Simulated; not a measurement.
# Si7Ge (Si on 88 % of the Ge sites, one arrangement): unfolded bands, part 2 of 2

Wanted: the spectral function A(k,E) of Si7Ge (Si on 88 % of the Ge sites, one arrangement) along the parent's path.

DFT, r2SCAN, plane-wave PAW, default files, scalar-relativistic.

So far: The structure; Relaxing the atoms; Unfolding onto the small cell.

The structure was built from a prototype and need not be the compound's stable phase.

**3. Unfolding onto the small cell (continued)**

The intensity has structure finer than the step of the table below, so its rows give means over 1 eV, whole bins alone (the curve runs from -26.9 to 1.38 eV). Peaks (eV: height): Si K-beta -2.5: 100.0; Si K-beta, E along x -2.7: 97.4; Si K-beta, E along y -2.7: 97.3; Si K-beta, E along z -2.4: 109; Si L2,3 -10.3: 99.9, -7.6: 65.4.

Shapes are the site's partial DOS without matrix elements, which overweights lines from ligand s bands. Table of intensity by emission energy less the core level's binding energy, zero at the valence-band maximum; means over each step; 7 of 10 lines; values in % of the unpolarised maximum:

| emission energy less the core level's binding energy (eV) | Si K-beta | Si K-beta, E along x | Si K-beta, E along y | Si K-beta, E along z | Si L2,3 | Ge K-beta valence | Ge K-beta valence, E along x |
| --- | --- | --- | --- | --- | --- | --- | --- |
| -26 | 0.104 | 0.101 | 0.105 | 0.106 | 0.0173 | 0.561 | 0.591 |
| -25 | 0.173 | 0.161 | 0.177 | 0.180 | 0.137 | 0.655 | 0.700 |
| -24 | 0.124 | 0.121 | 0.125 | 0.126 | 0.0187 | 0.672 | 0.698 |
| -23 | 0.119 | 0.118 | 0.119 | 0.119 | 0.00617 | 0.705 | 0.714 |
| -22 | 0.132 | 0.132 | 0.132 | 0.132 | 0.00715 | 0.778 | 0.782 |
| -21 | 0.150 | 0.150 | 0.150 | 0.150 | 0.00848 | 0.880 | 0.882 |
| -20 | 0.172 | 0.172 | 0.173 | 0.172 | 0.0103 | 1.01 | 1.01 |
| -19 | 0.202 | 0.202 | 0.202 | 0.202 | 0.0127 | 1.18 | 1.18 |
| -18 | 0.240 | 0.240 | 0.240 | 0.241 | 0.0163 | 1.40 | 1.41 |
| -17 | 0.294 | 0.293 | 0.294 | 0.294 | 0.0217 | 1.71 | 1.72 |
| -16 | 0.372 | 0.371 | 0.372 | 0.373 | 0.0308 | 2.16 | 2.18 |
| -15 | 0.500 | 0.498 | 0.500 | 0.503 | 0.0490 | 2.87 | 2.92 |
| -14 | 0.782 | 0.774 | 0.782 | 0.790 | 0.232 | 4.20 | 4.33 |
| -13 | 2.19 | 2.14 | 2.19 | 2.24 | 12.7 | 7.07 | 7.42 |
| -12 | 6.93 | 6.77 | 6.95 | 7.08 | 46.9 | 12.5 | 13.2 |
| -11 | 13.2 | 13.0 | 13.2 | 13.5 | 81.5 | 18.7 | 19.4 |
| -10 | 16.3 | 16.0 | 16.1 | 16.8 | 93.2 | 22.3 | 22.4 |
| -9 | 15.0 | 15.5 | 15.5 | 13.9 | 60.6 | 24.1 | 23.8 |
| -8 | 21.4 | 21.9 | 21.8 | 20.4 | 54.3 | 28.9 | 27.8 |
| -7 | 26.8 | 25.9 | 25.5 | 29.1 | 56.1 | 34.6 | 32.0 |
| -6 | 26.0 | 26.2 | 25.8 | 25.9 | 37.9 | 41.0 | 38.5 |
| -5 | 44.0 | 43.7 | 43.4 | 45.0 | 23.6 | 57.2 | 55.1 |
| -4 | 68.6 | 70.2 | 69.9 | 65.8 | 18.9 | 79.0 | 78.1 |
| -3 | 93.2 | 94.2 | 94.0 | 91.5 | 14.9 | 96.2 | 95.3 |
| -2 | 85.8 | 82.7 | 83.0 | 91.8 | 7.66 | 93.3 | 92.8 |
| -1 | 37.9 | 39.5 | 40.0 | 34.2 | 1.63 | 63.3 | 66.1 |
| 0 | 10.2 | 11.3 | 11.4 | 7.99 | 0.135 | 32.4 | 34.8 |

Sums over each group's atoms; left-over states aren't shared out by site. Site centres, by row:

| group | element | shell | occupied states | centre of occupied part (eV) | centre up to the window's top (eV) |
| --- | --- | --- | --- | --- | --- |
| Si1 | Si | 3s | 4.682 | -8.645 | -6.55 |
| Si1 | Si | 3p | 11.07 | -4.335 | -2.919 |
| Ge3 | Ge | 4s | 2.533 | -9.208 | -6.995 |
| Ge3 | Ge | 4p | 5.56 | -4.185 | -2.942 |
| Ge3 | Ge | 3d | 19.99 | -24.98 | -24.98 |
| Si4 | Si | 3s | 2.349 | -8.658 | -6.551 |
| Si4 | Si | 3p | 5.573 | -4.315 | -2.846 |
| Si5 | Si | 3s | 2.351 | -8.666 | -6.551 |
| Si5 | Si | 3p | 5.57 | -4.314 | -2.838 |
| Si6 | Si | 3s | 2.345 | -8.655 | -6.514 |
| Si6 | Si | 3p | 5.523 | -4.343 | -2.899 |
| Si7 | Si | 3s | 4.693 | -8.668 | -6.539 |
| Si7 | Si | 3p | 11.16 | -4.32 | -2.874 |

The spectra weight each projected shell by its atomic cross section (Dirac–Hartree–Slater) and angular factor, for unpolarised light with the analyser at 90° from the beam. Broadening, on top of any smearing of the DOS itself: a Gaussian of 0.2 eV and a Lorentzian of 0.05 eV plus 0 times the binding energy (full widths), Fermi edge at 77 K. Curves are cut 10 eV under the photon energy, above any shell that the free atom's threshold puts out of reach, or at the lower edge of the window: 11.2 eV at 21.2 eV, 26.9 eV at 40.8 eV, 26.9 eV at 150 eV, 26.9 eV at 1486.7 eV and 26.9 eV at 5950 eV. Dipole terms alone, which is rough above 3 keV; no background, satellites or final-state effects.

How the area divides among the shells (%):

| shell | 21.2 eV | 40.8 eV | 150 eV | 1486.7 eV | 5950 eV |
| --- | --- | --- | --- | --- | --- |
| Si 3s | 17.8 | 29.5 | 5.7 | 18.3 | 44.7 |
| Si 3p | 43.8 | 40.5 | 10.5 | 6.0 | 3.6 |
| Ge 4s | 0.0 | 1.8 | 0.6 | 3.9 | 18.3 |
| Ge 4p | 38.4 | 2.8 | 0.5 | 3.9 | 7.0 |
| Ge 3d | 0.0 | 25.4 | 82.7 | 67.9 | 26.4 |

Cross sections used, in Mb an electron:

| shell | 21.2 eV | 40.8 eV | 150 eV | 1486.7 eV | 5950 eV |
| --- | --- | --- | --- | --- | --- |
| Si 3s | 0.13 | 0.19 | 0.041 | 5.3e-4 | 1.6e-5 |
| Si 3p | 0.15 | 0.14 | 0.034 | 8.8e-5 | 7.5e-7 |
| Ge 4s | 0.0022 | 0.078 | 0.028 | 7.4e-4 | 4.3e-5 |
| Ge 4p | 0.73 | 0.064 | 0.012 | 3.6e-4 | 8.9e-6 |
| Ge 3d | - | 0.17 | 0.63 | 0.0019 | 1.0e-5 |

States with weight above 0.08 nearest the zero at Γ of the zone, within the window kept, -8.7 to 3.4 eV (levels that the program groups as degenerate share a row):

| E (eV) | weight, total |
| --- | --- |
| -1.63 | 0.99 |
| -1.62 | 0.97 |
| -0.36 | 0.99 |
| 0.00 | 0.99 |
| 0.00 | 0.98 |
| 0.82 | 0.14 |
| 1.21 | 0.84 |
| 1.97 | 0.12 |
| 2.00 | 0.16 |
| 2.17 | 0.95 |

States with weight above 0.08 nearest the zero at M of the zone, within the window kept, -8.7 to 3.4 eV (levels that the program groups as degenerate share a row):

| E (eV) | weight, total |
| --- | --- |
| -8.21 | 0.74 |
| -7.83 | 0.26 |
| -6.33 | 0.99 |
| -4.89 | 0.99 |
| -3.26 | 0.99 |
| -3.12 | 0.97 |
| -1.55 | 0.99 |
| 0.60 | 0.96 |
| 2.58 | 0.98 |
| 3.30 | 0.95 |

States with weight above 0.08 nearest the zero at K of the zone, within the window kept, -8.7 to 3.4 eV (levels that the program groups as degenerate share a row):

| E (eV) | weight, total |
| --- | --- |
| -7.00 | 0.99 |
| -6.99 | 0.93 |
| -5.52 | 0.15 |
| -5.47 | 0.12 |
| -5.38 | 0.74 |
| -3.79 | 0.27 |
| -3.76 | 0.98 |
| -3.74 | 0.73 |
| -3.50 | 0.99 |
| 1.03 | 0.99 |

States with weight above 0.08 nearest the zero at A of the zone, within the window kept, -8.7 to 3.4 eV (levels that the program groups as degenerate share a row):

| E (eV) | weight, total |
| --- | --- |
| -1.09 | 1.00 |
| -1.08 | 1.00 |
| -0.90 | 0.97 |
| -0.87 | 0.93 |
| 1.77 | 0.24 |
| 1.96 | 0.87 |
| 2.03 | 0.13 |
| 2.07 | 0.71 |
| 2.65 | 0.10 |
| 3.06 | 0.80 |

The largest force component on a free atom is 0.006 eV/Å, so the atoms are at rest for these settings too.

**4. Other settings: scf.initial_density.chi_scale = 0.3**

This step: DFT, r2SCAN, plane-wave PAW, default files, scalar-relativistic; changed: scf.initial_density.chi_scale = 0.3.

Some settings are changed to see whether the read-outs move.

input.yaml

```yaml
crystal:
  lattice:
    - [-1.9260505042, 3.3360173312, -6.3659664939]
    - [-1.9260505042, 3.3360173312, 6.3659664939]
    - [7.7042020167, 0.0, 0.0]
  atoms:
    - { symbol: Si, position: [0.8666358295, 0.802737989, 0.1647468441] }
    - { symbol: Si, position: [0.3620088551, 0.2981110146, 0.1647468441] }
    - { symbol: Ge, position: [0.8682446483, 0.8021113429, 0.6703559912] }
    - { symbol: Si, position: [0.3647833568, 0.3022802477, 0.6670636045] }
    - { symbol: Si, position: [0.9481322839, 0.384457966, 0.3325902499] }
    - { symbol: Si, position: [0.4448273685, 0.8882364367, 0.3330638052] }
    - { symbol: Si, position: [0.9484994547, 0.384761046, 0.8338448922] }
    - { symbol: Si, position: [0.4490838463, 0.8853454375, 0.8338448922] }
    - { symbol: Si, position: [0.0509161537, 0.6146545625, 0.1661551078] }
    - { symbol: Si, position: [0.5515005453, 0.115238954, 0.1661551078] }
    - { symbol: Si, position: [0.0551726315, 0.6117635633, 0.6669361948] }
    - { symbol: Si, position: [0.5518677161, 0.115542034, 0.6674097501] }
    - { symbol: Si, position: [0.1352166432, 0.1977197523, 0.3329363955] }
    - { symbol: Ge, position: [0.6317553517, 0.6978886571, 0.3296440088] }
    - { symbol: Si, position: [0.1379911449, 0.2018889854, 0.8352531559] }
    - { symbol: Si, position: [0.6333641705, 0.697262011, 0.8352531559] }
kpoints:
  mp_grid: { grid: [6, 6, 6] }
scf:
  occupations: { method: fermi_dirac, width: 0.05 }
  n_extra_bands: 18
  initial_density: { chi_scale: 0.3 }
hamiltonian:
  xc: r2scan
  pseudopotentials: { kind: paw }
output:
  forces: true
  stress: true
  eigenstates:
    kpoints:
      - [0.0, 0.0, 0.0]
      - [0.0, 0.0, 0.25]
      - [0.0, 0.0, 0.5]
      - [0.0, 0.0, -0.25]
      - [0.1666665, 0.1666665, -0.166667]
      - [0.333333, 0.333333, -0.333334]
      # [... 8 more points ...]
      - [-0.3333335, -0.3333335, -0.166667]
      - [-0.166667, -0.166667, -0.333334]
    e_range: [-9.0, 4.0]
    unfold: { supercell_matrix: [[0, 1, -1], [0, 1, 1], [2, 0, 0]] }
```

Command:

```console
dft run input.yaml --threads 8 --pin off --max-ram 12288MiB --backend cpu --events-out ev --progress --plain --runs-dir out
```

Elapsed: 39 s, on 8 threads of AMD EPYC 7B13 (Zen 3), shared host; peak memory 3.2 GiB.

Numbers from this step:

| Quantity | Value |
| --- | --- |
| pressure | -0.05638 GPa |

A(k,E), total over k along the path and E. Zero: valence-band maximum.

Values in eV⁻¹, 12 rows by 16 columns, each cell a mean:
```
1.46 2.22 1.50 1.50 0.96 0.08 0.52 1.71 1.44 2.03 2.39 1.23 0.68 0.82 0.82 0.40
1.75 0.84 0.29 0.26 0.85 0.23 0.69 0.92 1.73 1.29 1.61 1.00 1.35 1.37 1.66 1.60
0.93 0.45 0.80 0.83 0.28 0.70 0.15 0.12 0.68 0.69 0.25 0.14 0.67 1.56 0.74 0.20
2.28 0.93 0.18 0.19 0.08 0.06 0.05 0.46 1.85 1.87 0.54 0.12 0.09 0.13 0.09 0.07
1.15 1.54 1.19 0.69 0.17 0.04 0.25 1.08 1.25 1.54 2.96 1.36 0.20 0.14 0.13 0.14
1.07 0.97 0.78 0.63 0.38 0.13 0.55 1.21 1.17 1.27 0.46 1.90 1.75 1.75 1.67 1.65
0.22 1.03 1.26 1.49 1.56 1.09 1.36 0.85 0.46 0.12 0.13 0.57 1.83 1.93 0.92 0.25
0.04 0.24 0.39 0.27 0.89 1.63 0.81 0.85 0.08 0.05 1.11 0.99 0.20 0.13 1.15 0.73
0.03 0.22 1.10 1.15 0.93 0.89 1.41 0.47 0.04 0.04 0.56 0.88 1.03 0.07 0.10 1.15
0.04 0.05 0.14 0.59 0.79 0.46 0.56 0.07 0.04 0.35 0.10 0.11 0.30 0.20 0.07 0.10
0.41 0.53 0.35 0.20 0.36 1.41 0.23 0.53 0.46 0.45 0.07 0.03 0.58 0.98 0.49 0.30
0.52 0.41 0.59 0.83 0.80 0.31 1.09 0.41 0.47 0.17 0.02 0.02 0.05 0.74 1.35 1.54
```
Columns: k along the path (Å⁻¹) from 0 to 4.55 (not evenly spaced); rows upwards: E (eV) from -8.45 to 3.27.

Peaks of A(k,E) at the labelled points: for each region the eleven nearest the zero at most, each over 6 % of that point's highest, and the highest may be left out; weight and spread sum the levels within three half widths or 0.3 eV, so near peaks share levels. Peaks of the spectral function:

| point | weight on | E (eV) | A (1/eV) | weight near the peak | rms spread of levels (eV) |
| --- | --- | --- | --- | --- | --- |
| Γ | total | -7.53 | 1.862 | 0.942 | 0.089 |
| Γ | total | -1.63 | 4.237 | 1.964 | 0.008 |
| Γ | total | -0.35 | 2.831 | 2.949 | 0.171 |
| Γ | total | -0.01 | 4.578 | 2.949 | 0.171 |
| Γ | total | 1.21 | 2.129 | 1.016 | 0.135 |
| Γ | total | 2.19 | 4.252 | 2.988 | 0.189 |
| Γ | total | 2.53 | 2.717 | 2.708 | 0.171 |
| M | total | -8.21 | 1.667 | 0.994 | 0.163 |
| M | total | -7.87 | 0.81 | 1.003 | 0.171 |
| M | total | -6.33 | 2.165 | 0.995 | 0 |
| M | total | -4.89 | 2.18 | 0.995 | 0 |
| M | total | -3.19 | 3.459 | 1.97 | 0.071 |
| M | total | -1.55 | 2.176 | 0.998 | 0.005 |
| M | total | 0.59 | 2.087 | 0.978 | 0.058 |
| M | total | 2.59 | 2.274 | 1 | 0.039 |
| M | total | 3.35 | 3.766 | 1.95 | 0.062 |
| K | total | -6.99 | 4.122 | 1.926 | 0.002 |
| K | total | -5.39 | 2.014 | 1.017 | 0.064 |
| K | total | -3.75 | 4.743 | 2.977 | 0.122 |
| K | total | 1.03 | 2.107 | 0.988 | 0 |
| A | total | -4.47 | 3.83 | 1.983 | 0.053 |
| A | total | -1.05 | 5.923 | 3.899 | 0.099 |
| A | total | -0.95 | 5.805 | 3.899 | 0.099 |
| A | total | 1.99 | 3.518 | 1.993 | 0.116 |
| A | total | 3.11 | 4.753 | 3.858 | 0.146 |
| A | total | 3.35 | 5.167 | 3.858 | 0.146 |
| L | total | -7.65 | 4.066 | 1.945 | 0.021 |
| L | total | -2.61 | 7.924 | 3.952 | 0.038 |
| L | total | 1.07 | 4.303 | 1.96 | 0.014 |
| L | total | 2.01 | 3.05 | 1.975 | 0.132 |
| H | total | -7.87 | 3.896 | 1.992 | 0.093 |
| H | total | -4.69 | 3.995 | 1.99 | 0.038 |
| H | total | -2.15 | 4.179 | 1.958 | 0.021 |
| H | total | 1.75 | 4.038 | 1.897 | 0.011 |

Edge weights, by row:

| state (among the solved points) | E (eV) | k1 | k2 | k3 | weight |
| --- | --- | --- | --- | --- | --- |
| valence top | 0 | 0 | 0 | 0 | 0.976 |
| valence top | 0 | 0.5 | 0 | 0 | 0.013 |
| conduction bottom | 0.497 | 0 | 0.5 | 0 | 0.489 |
| conduction bottom | 0.497 | 0.5 | 0.5 | 0 | 0.489 |
| conduction bottom | 0.497 | 0.5 | 0 | 0.5 | 0.017 |

Levels are drawn here with a half width of 0.15 eV, so heights of A(k,E) don't compare between steps with other widths.

Side by side:

| quantity | this run | base run | difference |
| --- | --- | --- | --- |
| gap on the k-mesh (eV) | 0.49703 | 0.49704 | -1.6e-5 |

The gap on the k-mesh moves by 0.00 eV at most against the base run, and the converged energy is the same to the last digits.

**5. Outcome**

```json
{"least gap of the main run, on its meshes and path": "0.50 eV", "valence top among the solved points": "0.00 eV, weight 0.98 at (0.00, 0.00, 0.00) of the small cell's zone", "conduction bottom among the solved points": "0.50 eV, weight 0.49 at (0.00, 0.50, 0.00) of the small cell's zone", "weight of the stored levels near the edges (6 eV each way at most) held by levels of under half a state": "14 %, in 6.8 levels a point", "strongest listed peak within 13 eV of the zero, at 1486.7 eV": "10.6 eV binding, mostly Si 3s", "strongest listed peak within 13 eV of the zero, at 21.2 eV": "2.1 eV binding, mostly Si 3p"}
```

In Si7Ge (Si on 88 % of the Ge sites, one arrangement), 76 % of the unfolded weight of the stored levels near the edges (6 eV each way at most) lies in levels of weight 0.8 or more, which follow one band of the small cell, and 14 % in levels under 0.5; close or degenerate levels can share a band's weight without a visible splitting, and the cell has a gap of 0.50 eV. At 21.2 eV the valence spectrum has its highest listed peaks within 10.8 eV at 2.1 eV (Si 3p), 2.5 eV (Si 3p), 3.3 eV (Si 3p), 4.1 eV (Si 3p) and 4.8 eV (Si 3p). At 1486.7 eV the valence spectrum has its highest listed peaks within 13 eV at 7.8 eV (Si 3s), 9.5 eV (Si 3s), 10.2 eV (Si 3s), 10.6 eV (Si 3s) and 11.1 eV (Si 3s), and the deeper Ge 3d line at 25.0 eV is higher still (without the spin–orbit splitting that a measurement shows). The shell named is the one with most of the intensity, cross sections included, not always the one with most states there. In the main run, from 1486.7 eV towards hard X-rays the Si 3s share grows by 26 points, as its cross section falls more slowly with photon energy than those of the shells it gains on. Semilocal functionals put filled localised shells such as Ge 3d too near the top of the filled states. Semilocal Kohn–Sham gaps are too small. Point labels of the unfolded spectra are those of the small cell's ideal zone; band tables of other cells use their own zones, and a strained cell shifts the points a little. One cell of 16 atoms and one direction of each star were sampled; over many such cells the split levels would merge into broadened bands.

[Logs are printed without paths, hosts, clocks, repeated set-up lines and the standing remarks that a program may print on its own settings, such as how far it seeks lower states.]

[Hosts, paths, dates, database ids (printed as entryN), source tags and the programs' standing remarks are cut or masked in the printed files.]

[Maps of the electrostatic potential energy from the program leave out the sawtooth potential of an applied field or a dipole correction, so their vacuum need not be flat; work functions include it.]
